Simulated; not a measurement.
## Simulated STM of Fe(100)-p(2x2)-C, hollow site

Wanted: filled- and empty-state images of Fe(100)-p(2x2)-C, hollow site.

Method: plane-wave DFT, PBE-D3(BJ), built-in PAW, in the first sound run; inputs show where later runs differ.

This is a report of a sequence of runs, with most program output left out.

## 1. The structure

The cell holds 21 atoms: 20 Fe and 1 C. Its edges and angles: a = 5.740 Å, b = 5.740 Å, c = 23.357 Å, α = 90.0°, β = 90.0°, γ = 90.0°. Vacuum lies along c.

## 2. Relaxation

The structure is relaxed first, because levels and dipoles at a surface follow the positions of the outer atoms.

The input, input.yaml:

```yaml
crystal:
  lattice:
    - [5.74, 0.0, 0.0]
    - [0.0, 5.74, 0.0]
    - [0.0, 0.0, 23.3572568347]
  atoms:
    - { symbol: Fe, position: [0.0, 0.0, 0.3639125973], spin: 2.5 }
    - { symbol: Fe, position: [0.0, 0.5, 0.3639125973], spin: 2.5 }
    - { symbol: Fe, position: [0.5, 0.0, 0.3639125973], spin: 2.5 }
    - { symbol: Fe, position: [0.5, 0.5, 0.3639125973], spin: 2.5 }
    - { symbol: Fe, position: [0.25, 0.25, 0.4253496063], spin: 2.5 }
    - { symbol: Fe, position: [0.25, 0.75, 0.4253496063], spin: 2.5 }
    - { symbol: Fe, position: [0.75, 0.25, 0.4253496063], spin: 2.5 }
    - { symbol: Fe, position: [0.75, 0.75, 0.4253496063], spin: 2.5 }
    - { symbol: Fe, position: [0.0, 0.0, 0.4867866154], spin: 2.5 }
    - { symbol: Fe, position: [0.0, 0.5, 0.4867866154], spin: 2.5 }
    - { symbol: Fe, position: [0.5, 0.0, 0.4867866154], spin: 2.5 }
    - { symbol: Fe, position: [0.5, 0.5, 0.4867866154], spin: 2.5 }
    - { symbol: Fe, position: [0.25, 0.25, 0.5482236245], spin: 2.5 }
    - { symbol: Fe, position: [0.25, 0.75, 0.5482236245], spin: 2.5 }
    - { symbol: Fe, position: [0.75, 0.25, 0.5482236245], spin: 2.5 }
    - { symbol: Fe, position: [0.75, 0.75, 0.5482236245], spin: 2.5 }
    - { symbol: Fe, position: [0.0, 0.0, 0.6096606336], spin: 2.5 }
    - { symbol: Fe, position: [0.0, 0.5, 0.6096606336], spin: 2.5 }
    - { symbol: Fe, position: [0.5, 0.0, 0.6096606336], spin: 2.5 }
    - { symbol: Fe, position: [0.5, 0.5, 0.6096606336], spin: 2.5 }
    - { symbol: C, position: [0.25, 0.25, 0.6360874027] }
magnetization:
  spin_polarized: true
kpoints:
  mp_grid: { grid: [5, 5, 1] }
hamiltonian:
  xc: pbe
  dispersion: d3bj
scf:
  occupations: { method: fermi_dirac, width: 0.1 }
  convergence: { dr2_threshold: 1.0e-08 }
efield:
  axis: 3
  dipole_correction: true
  ramp_position: 0.97
  ramp_width: 0.06
relax:
  f_tol: 0.015
  max_steps: 90
  constraints: [{ sites: [0, 1, 2, 3, 4, 5, 6, 7] }]
output:
  write_potential: true
  write_density: true
  volumetric_format: npy
```

Command:

```
dft run input.yaml --threads 4 --pin off --max-ram 12288MiB --backend cpu --events-out ev --progress --plain --runs-dir out
```

It took 26 min on 4 threads of Arm Neoverse V1, shared host; peak memory 3.9 GiB; 1.6 h of CPU time.

Relaxation path:

| step | energy less that of the first step (eV) | largest force component (eV/Å) |
| --- | --- | --- |
| 1 | 0.0000 | 2.5558 |
| 2 | 0.0255 | 1.3442 |
| 3 | -0.3994 | 1.1327 |
| 4 | -0.5489 | 0.7237 |
| 5 | -0.6179 | 1.1676 |
| 6 | -0.5810 | 0.5654 |
| 7 | -0.6445 | 0.4104 |
| 8 | -0.6603 | 0.2746 |
| 9 | -0.6596 | 0.3768 |
| 10 | -0.6668 | 0.0895 |
| 11 | -0.6672 | 0.0431 |
| 12 | -0.6674 | 0.0278 |
| 13 | -0.6676 | 0.0198 |
| 14 | -0.6676 | 0.0133 |

Relaxation steps 2, 6, 9 were tried and not accepted.

The run keeps the 8 symmetry operations that it works with, so distortions that break them were not tested.

The atoms that moved most (Å):

| atom | dx | dy | dz | length |
| --- | --- | --- | --- | --- |
| C21 | 0.000 | 0.000 | -0.275 | 0.275 |
| Fe13 | 0.000 | 0.000 | -0.158 | 0.158 |
| Fe17 | 0.076 | 0.076 | -0.041 | 0.115 |
| Fe19 | -0.076 | 0.076 | -0.041 | 0.115 |
| Fe18 | 0.076 | -0.076 | -0.041 | 0.115 |
| Fe20 | -0.076 | -0.076 | -0.041 | 0.115 |
| Fe16 | 0.000 | 0.000 | 0.069 | 0.069 |
| Fe9 | -0.021 | -0.021 | 0.033 | 0.044 |

Numbers from this step:

```yaml
energy_at_zero_smearing: -89855.9631 eV
total_moment: 50.90 μB
work_function_upper_face: 4.348 eV
work_function_lower_face: 3.892 eV
dipole_along_the_normal: -0.08295 e·Å
step_between_the_vacuum_levels: 0.4556 eV
```

Site moment by atom:

| atom | site moment (μB) |
| --- | --- |
| Fe1 | 2.97 |
| Fe2 | 2.97 |
| Fe3 | 2.97 |
| Fe4 | 2.97 |
| Fe5 | 2.45 |
| Fe6 | 2.44 |
| Fe7 | 2.44 |
| Fe8 | 2.39 |
| Fe9 | 2.44 |
| Fe10 | 2.44 |
| Fe11 | 2.44 |
| Fe12 | 2.44 |
| Fe13 | 1.79 |
| Fe14 | 2.40 |
| Fe15 | 2.40 |
| Fe16 | 2.35 |
| Fe17 | 2.43 |
| Fe18 | 2.43 |
| Fe19 | 2.43 |
| Fe20 | 2.43 |
| C21 | -0.21 |

The relaxation took 14 steps and lowered the energy by 0.67 eV; the largest force on the free atoms ends at 0.013 eV/Å.

The work function of the upper face is 4.35 eV.

## 3. Band densities for the images

This step: plane-wave DFT, PBE-D3(BJ), built-in PAW; Tersoff-Hamann images.

In the Tersoff-Hamann model the current follows the density of the states between the Fermi level and the bias, at the tip's place. That density is a faint tail, so the mesh is dense, empty bands are added and converged tightly, and narrow windows give the spectrum.

The input, input.yaml:

```yaml
crystal:
  lattice:
    - [5.74, 0.0, 0.0]
    - [0.0, 5.74, 0.0]
    - [0.0, 0.0, 23.3572568347]
  atoms:
    - { symbol: Fe, position: [0.0, 0.0, 0.3639125973], spin: 2.5 }
    - { symbol: Fe, position: [0.0, 0.5, 0.3639125973], spin: 2.5 }
    - { symbol: Fe, position: [0.5, 0.0, 0.3639125973], spin: 2.5 }
    - { symbol: Fe, position: [0.5, 0.5, 0.3639125973], spin: 2.5 }
    - { symbol: Fe, position: [0.25, 0.25, 0.4253496063], spin: 2.5 }
    - { symbol: Fe, position: [0.25, 0.75, 0.4253496063], spin: 2.5 }
    - { symbol: Fe, position: [0.75, 0.25, 0.4253496063], spin: 2.5 }
    - { symbol: Fe, position: [0.75, 0.75, 0.4253496063], spin: 2.5 }
    - { symbol: Fe, position: [-0.0036192191, -0.0036192191, 0.4881941073], spin: 2.5 }
    - { symbol: Fe, position: [-0.0036192191, 0.5036192191, 0.4881941073], spin: 2.5 }
    - { symbol: Fe, position: [0.5036192191, -0.0036192191, 0.4881941073], spin: 2.5 }
    - { symbol: Fe, position: [0.5036192191, 0.5036192191, 0.4881941073], spin: 2.5 }
    - { symbol: Fe, position: [0.25, 0.25, 0.5414648572], spin: 2.5 }
    - { symbol: Fe, position: [0.25, 0.75, 0.5487866304], spin: 2.5 }
    - { symbol: Fe, position: [0.75, 0.25, 0.5487866304], spin: 2.5 }
    - { symbol: Fe, position: [0.75, 0.75, 0.5511773994], spin: 2.5 }
    - { symbol: Fe, position: [0.0131730381, 0.0131730381, 0.6079077818], spin: 2.5 }
    - { symbol: Fe, position: [0.0131730381, 0.4868269619, 0.6079077818], spin: 2.5 }
    - { symbol: Fe, position: [0.4868269619, 0.0131730381, 0.6079077818], spin: 2.5 }
    - { symbol: Fe, position: [0.4868269619, 0.4868269619, 0.6079077818], spin: 2.5 }
    - { symbol: C, position: [0.25, 0.25, 0.6243098651] }
magnetization:
  spin_polarized: true
kpoints:
  mp_grid: { grid: [10, 10, 1] }
hamiltonian:
  xc: pbe
  dispersion: d3bj
scf:
  occupations: { method: fermi_dirac, width: 0.05 }
  convergence: { dr2_threshold: 1.0e-09 }
  n_extra_bands: 39
efield:
  axis: 3
  dipole_correction: true
  ramp_position: 0.97
  ramp_width: 0.06
output:
  band_densities:
    - { e_range: [-0.1, 0] }
    - { e_range: [-0.5, 0] }
    - { e_range: [-1.0, 0] }
    - { e_range: [0, 0.1] }
    - { e_range: [0, 0.5] }
    - { e_range: [0, 1.0] }
    - { e_range: [-2.0, -1.8] }
    - { e_range: [-1.8, -1.6] }
    - { e_range: [-1.6, -1.4] }
    - { e_range: [-1.4, -1.2] }
    - { e_range: [-1.2, -1.0] }
    - { e_range: [-1.0, -0.8] }
    - { e_range: [-0.8, -0.6] }
    - { e_range: [-0.6, -0.4] }
    - { e_range: [-0.4, -0.2] }
    - { e_range: [-0.2, 0.0] }
    - { e_range: [0.0, 0.2] }
    - { e_range: [0.2, 0.4] }
    - { e_range: [0.4, 0.6] }
    - { e_range: [0.6, 0.8] }
    - { e_range: [0.8, 1.0] }
    - { e_range: [1.0, 1.2] }
    - { e_range: [1.2, 1.4] }
    - { e_range: [1.4, 1.6] }
    - { e_range: [1.6, 1.8] }
    - { e_range: [1.8, 2.0] }
  band_residual_tolerance: 0.0001
  dos: { projected: true, e_range: [-5, 4] }
  write_potential: true
  write_density: true
  volumetric_format: npy
```

It took 17 min on 4 threads; peak memory 7.7 GiB.

Numbers from this step:

| Item | Value |
| --- | --- |
| energy at zero smearing | -89855.9812 eV |
| total moment | 51.50 μB |
| work function, upper face | 4.318 eV |
| work function, lower face | 3.872 eV |
| dipole along the normal | -0.08115 e·Å |
| decay constant at -0.1 V | 1.098 Å⁻¹ |
| decay constant at -0.5 V | 1.132 Å⁻¹ |
| decay constant at -1 V | 1.173 Å⁻¹ |
| decay constant at +0.1 V | 1.077 Å⁻¹ |
| decay constant at +0.5 V | 1.063 Å⁻¹ |
| decay constant at +1 V | 1.047 Å⁻¹ |
| step between the vacuum levels | 0.4457 eV |

Tip height over the top atom over a1 and a2. Constant current at the density 4.234e-07 e/Å^3, sample bias +0.1 V, tip polarisation 0.4 along the up spin.

Ten even steps from '0' (4.981 Å) to '9' (5.007 Å):
```
87666666678889999988
88887778888899999998
98888888889999999999
99988888999999999999
99998889999999999999
99988888999999999999
98888888889999999999
88887778888899999998
87666666678889999988
76655555667889999988
65543334556788999887
65332223356688999886
54321112345688898886
53210001235678888876
53210001235678888876
53210001235678888876
54321112345688898886
65332223356688999886
65543334556788999887
76655555667889999988
```
Columns: a1 from 0 to 0.95; rows upwards: a2 from 0 to 0.95.

Tip height over the top atom over a1 and a2. Constant current at the density 2.569e-04 e/Å^3, sample bias +1 V, tip polarisation 0.4 along the up spin.

Ten even steps from '_' (2.89 Å) to '@' (3.07 Å):
```
**######******######****++==------==++**
++******++++++******++++==--::::::--==++
++++++++++++++++++++++==--::......::--==
======================--::..______..::--
======================--::..______..::--
======================--::..______..::--
++++++++++++++++++++++==--::......::--==
++******++++++******++++==--::::::--==++
**######******######****++==------==++**
######################**++++======++++**
##%%%%%%%%%%%%%%%%%%####**++======++**##
##%%%%@@@@@@@@@@%%%%####**++======++**##
##%%@@@@@@@@@@@@@@%%####**++======++**##
##%%@@@@@@@@@@@@@@%%##**++++======++++**
##%%@@@@@@@@@@@@@@%%##**++++======++++**
##%%@@@@@@@@@@@@@@%%##**++++======++++**
##%%@@@@@@@@@@@@@@%%####**++======++**##
##%%%%@@@@@@@@@@%%%%####**++======++**##
##%%%%%%%%%%%%%%%%%%####**++======++**##
######################**++++======++++**
```
Columns: a1 from 0 to 0.95; rows upwards: a2 from 0 to 0.95.

Tip height over the top atom over a1 and a2. Constant current at the density 2.069e-07 e/Å^3, sample bias -0.1 V, tip polarisation 0.4 along the up spin.

Ten even steps from '_' (4.951 Å) to '@' (5.032 Å):
```
##**++==========++**####%%%%@@@@@@%%%%##
##****++++++++++****##%%%%@@@@@@@@@@%%%%
%%##****++++++****##%%%%@@@@@@@@@@@@@@%%
%%####****++****####%%@@@@@@@@@@@@@@@@@@
%%%%##**********##%%%%@@@@@@@@@@@@@@@@@@
%%####****++****####%%@@@@@@@@@@@@@@@@@@
%%##****++++++****##%%%%@@@@@@@@@@@@@@%%
##****++++++++++****##%%%%@@@@@@@@@@%%%%
##**++==========++**####%%%%@@@@@@%%%%##
**++====------====++**####%%%%%%%%%%####
++==----::::::----==++****####%%####****
==--::::......::::--==++****######****++
==--::..______..::--====++**********++==
--::..__________..::--==++++******++++==
--::..__________..::--==++++++**++++++==
--::..__________..::--==++++******++++==
==--::..______..::--====++**********++==
==--::::......::::--==++****######****++
++==----::::::----==++****####%%####****
**++====------====++**####%%%%%%%%%%####
```
Columns: a1 from 0 to 0.95; rows upwards: a2 from 0 to 0.95.

Tip height over the top atom over a1 and a2. Constant current at the density 5.148e-07 e/Å^3, sample bias -0.5 V.

Ten even steps from '0' (4.975 Å) to '9' (5.011 Å):
```
66666666666789999987
87777777778899999998
88888888888999999999
99999999999999999999
99999999999999999999
99999999999999999999
88888888888999999999
87777777778899999998
66666666666789999987
55444444455688999886
54333233345678999876
43221112234678999876
43211011234678999876
43110001134678999876
42100000124678999876
43110001134678999876
43211011234678999876
43221112234678999876
54333233345678999876
55444444455688999886
```
Columns: a1 from 0 to 0.95; rows upwards: a2 from 0 to 0.95.

Density over a1 and a2. Constant height 5 Å over the top atom, sample bias +0.5 V, tip polarisation 0.4 along the up spin.

Ten even steps from '_' (1.85 × 1e-6 e/Å³) to '@' (1.88 × 1e-6 e/Å³):
```
%%%%@@@@@@@@@@@@@@%%%%######******######
%%%%%%%%%%%%%%%%%%%%%%####**++++++**####
##%%%%%%######%%%%%%####**==--::--==**##
##%%%%##******##%%%%##**++--..__..--++**
##%%%%##**++**##%%%%##**++::______::++**
##%%%%##******##%%%%##**++--..__..--++**
##%%%%%%######%%%%%%####**==--::--==**##
%%%%%%%%%%%%%%%%%%%%%%####**++++++**####
%%%%@@@@@@@@@@@@@@%%%%######******######
%%@@@@@@@@@@@@@@@@@@%%%%%%##########%%%%
@@@@@@@@@@@@@@@@@@@@@@%%%%%%%%%%%%%%%%%%
@@@@@@@@@@@@@@@@@@@@@@@@%%%%%%%%%%%%%%@@
@@@@@@@@@@@@@@@@@@@@@@@@%%%%######%%%%@@
@@@@@@@@@@%%@@@@@@@@@@@@%%##******##%%@@
@@@@@@@@%%%%%%@@@@@@@@@@%%##**++**##%%@@
@@@@@@@@@@%%@@@@@@@@@@@@%%##******##%%@@
@@@@@@@@@@@@@@@@@@@@@@@@%%%%######%%%%@@
@@@@@@@@@@@@@@@@@@@@@@@@%%%%%%%%%%%%%%@@
@@@@@@@@@@@@@@@@@@@@@@%%%%%%%%%%%%%%%%%%
%%@@@@@@@@@@@@@@@@@@%%%%%%##########%%%%
```
Columns: a1 from 0 to 0.95; rows upwards: a2 from 0 to 0.95.

The local density of states 4 A over the top atom by energy, zero at the Fermi level; values in e/(Å³ eV):

| energy (eV) | mean over the cell | over C (atom 21) | over Fe (atom 17) |
| --- | --- | --- | --- |
| -1.90 | 7.3e-6 | 8.8e-6 | 7.4e-6 |
| -1.70 | 7.8e-6 | 8.7e-6 | 8.2e-6 |
| -1.50 | 6.9e-6 | 3.7e-6 | 7.5e-6 |
| -1.30 | 4.7e-6 | 2.2e-6 | 5.0e-6 |
| -1.10 | 4.3e-6 | 3.7e-6 | 4.1e-6 |
| -0.90 | 9.0e-6 | 6.3e-6 | 8.8e-6 |
| -0.70 | 7.7e-6 | 4.6e-6 | 7.7e-6 |
| -0.50 | 4.3e-6 | 4.3e-6 | 4.1e-6 |
| -0.30 | 8.9e-6 | 8.8e-6 | 8.7e-6 |
| -0.10 | 1.3e-5 | 1.3e-5 | 1.3e-5 |
| -0.05 | 1.6e-5 | 1.5e-5 | 1.6e-5 |
| 0.05 | 3.8e-5 | 3.2e-5 | 3.8e-5 |
| 0.10 | 3.5e-5 | 3.3e-5 | 3.5e-5 |
| 0.30 | 3.3e-5 | 2.8e-5 | 3.3e-5 |
| 0.50 | 4.3e-5 | 4.4e-5 | 4.4e-5 |
| 0.70 | 5.3e-5 | 7.7e-5 | 5.4e-5 |
| 0.90 | 2.6e-5 | 2.2e-5 | 2.7e-5 |
| 1.10 | 4.7e-5 | 1.8e-5 | 5.1e-5 |
| 1.30 | 4.7e-5 | 1.8e-5 | 5.2e-5 |
| 1.50 | 4.6e-5 | 3.5e-5 | 4.9e-5 |
| 1.70 | 3.2e-5 | 2.9e-5 | 3.4e-5 |
| 1.90 | 5.9e-5 | 5.7e-5 | 6.1e-5 |

Spin polarisation of the vacuum states at 4 A against energy, zero at the Fermi level:

| energy (eV) | mean over the cell | over C (atom 21) | over Fe (atom 17) |
| --- | --- | --- | --- |
| -1.90 | 0.510 | 0.444 | 0.538 |
| -1.70 | 0.509 | 0.552 | 0.558 |
| -1.50 | 0.722 | 0.672 | 0.774 |
| -1.30 | 0.688 | 0.703 | 0.762 |
| -1.10 | 0.204 | 0.265 | 0.283 |
| -0.90 | 0.129 | 0.320 | 0.198 |
| -0.70 | 0.158 | 0.241 | 0.203 |
| -0.50 | 0.0571 | 0.528 | 0.0849 |
| -0.30 | 0.665 | 0.777 | 0.703 |
| -0.10 | 0.299 | 0.434 | 0.337 |
| -0.05 | 0.467 | 0.478 | 0.492 |
| 0.05 | -0.0669 | 0.354 | -0.0449 |
| 0.10 | -0.00647 | 0.454 | 0.0115 |
| 0.30 | -0.387 | -0.0637 | -0.380 |
| 0.50 | -0.546 | -0.441 | -0.534 |
| 0.70 | -0.682 | -0.728 | -0.681 |
| 0.90 | 0.0229 | -0.0916 | 0.0160 |
| 1.10 | -0.454 | 0.144 | -0.483 |
| 1.30 | 0.0857 | -0.358 | 0.0410 |
| 1.50 | 0.157 | 0.687 | 0.114 |
| 1.70 | 0.0161 | 0.296 | -0.0390 |
| 1.90 | 0.531 | 0.645 | 0.533 |

States from -1 to 0 eV. Table of planar mean of the window's density by height over the top atom:

| height over the top atom (Å) | planar mean of the window's density (e/Å³) |
| --- | --- |
| 1.50 | 0.00270 |
| 1.75 | 0.00154 |
| 2.00 | 8.7e-4 |
| 2.25 | 4.9e-4 |
| 2.50 | 2.8e-4 |
| 2.75 | 1.6e-4 |
| 3.00 | 8.9e-5 |
| 3.25 | 5.0e-5 |
| 3.50 | 2.8e-5 |
| 3.75 | 1.6e-5 |
| 4.00 | 8.6e-6 |
| 4.25 | 4.8e-6 |
| 4.50 | 2.7e-6 |
| 4.75 | 1.5e-6 |
| 5.00 | 8.2e-7 |
| 5.25 | 4.5e-7 |
| 5.50 | 2.5e-7 |
| 5.75 | 1.4e-7 |
| 6.00 | 7.8e-8 |
| 6.25 | 4.3e-8 |
| 6.50 | 2.4e-8 |
| 6.75 | 1.3e-8 |
| 7.00 | 7.4e-9 |

Projected DOS per atom over height of the atomic layer and energy from the Fermi level. Layers: Fe4 Fe4 Fe4 Fe4 Fe4C from below.

Ten even steps from '0' (0.25 states/eV) to '9' (3.64 states/eV), each cell a mean:
```
02220
25541
24432
53333
21112
30103
50102
31122
13331
25453
49994
48674
54335
42324
63333
62323
43433
43233
22111
21110
01211
00001
```
Columns: height of the atomic layer (Å) from 8.5 to 14.3; rows upwards: energy from the Fermi level (eV) from -4.97 to 2.45.

Site moment by atom:

| atom | site moment (μB) |
| --- | --- |
| Fe1 | 2.99 |
| Fe2 | 2.99 |
| Fe3 | 2.99 |
| Fe4 | 2.99 |
| Fe5 | 2.47 |
| Fe6 | 2.46 |
| Fe7 | 2.46 |
| Fe8 | 2.42 |
| Fe9 | 2.48 |
| Fe10 | 2.48 |
| Fe11 | 2.48 |
| Fe12 | 2.48 |
| Fe13 | 1.83 |
| Fe14 | 2.43 |
| Fe15 | 2.43 |
| Fe16 | 2.35 |
| Fe17 | 2.44 |
| Fe18 | 2.44 |
| Fe19 | 2.44 |
| Fe20 | 2.44 |
| C21 | -0.21 |

Spin density in the ca plane at fractional y = 0.250, with atoms of Fe and C within 0.2 Å of it.

Values in e/Å³, 8 rows by 16 columns, each cell a mean:
```
 0.0  0.0  0.0  0.1  0.0  0.0  0.1  0.0  0.0  0.0  0.0  0.0  0.0  0.0  0.0  0.0
 0.0  0.0  0.0  2.3  0.3  0.1  2.4  0.2  0.0  0.0  0.0  0.0  0.0  0.0  0.0  0.0
 0.0  0.0  0.0  1.4  0.2  0.1  1.4  0.1  0.0  0.0  0.0  0.0  0.0  0.0  0.0  0.0
 0.0  0.0  0.0  0.0  0.0  0.0  0.0  0.0  0.0  0.0  0.0  0.0  0.0  0.0  0.0  0.0
 0.0  0.0  0.0  0.1  0.0  0.0  0.1  0.0  0.0  0.0  0.0  0.0  0.0  0.0  0.0  0.0
 0.0  0.0  0.1  2.3  0.3  0.2  1.8  0.0 -0.1  0.0  0.0  0.0  0.0  0.0  0.0  0.0
 0.0  0.0  0.0  1.4  0.2  0.1  1.1  0.0 -0.1  0.0  0.0  0.0  0.0  0.0  0.0  0.0
 0.0  0.0  0.0  0.0  0.0  0.0  0.0  0.0  0.0  0.0  0.0  0.0  0.0  0.0  0.0  0.0
```
Columns run along c (16.0 Å, from fractional 0.27 to 0.96 of the cell), rows up along a (5.7 Å). Atoms in or near the plane, at fractional coordinates: Fe at (0.43, 0.25), Fe at (0.43, 0.75), Fe at (0.54, 0.25), Fe at (0.55, 0.75), C at (0.62, 0.25).

(Continued in part 2 of 2.)

[Logs are printed without paths, hosts, clocks, repeated set-up lines and the standing remarks that a program may print on its own settings, such as how far it seeks lower states.]

[Hosts, paths, dates, database ids (printed as entryN), source tags and the programs' standing remarks are cut or masked in the printed files.]
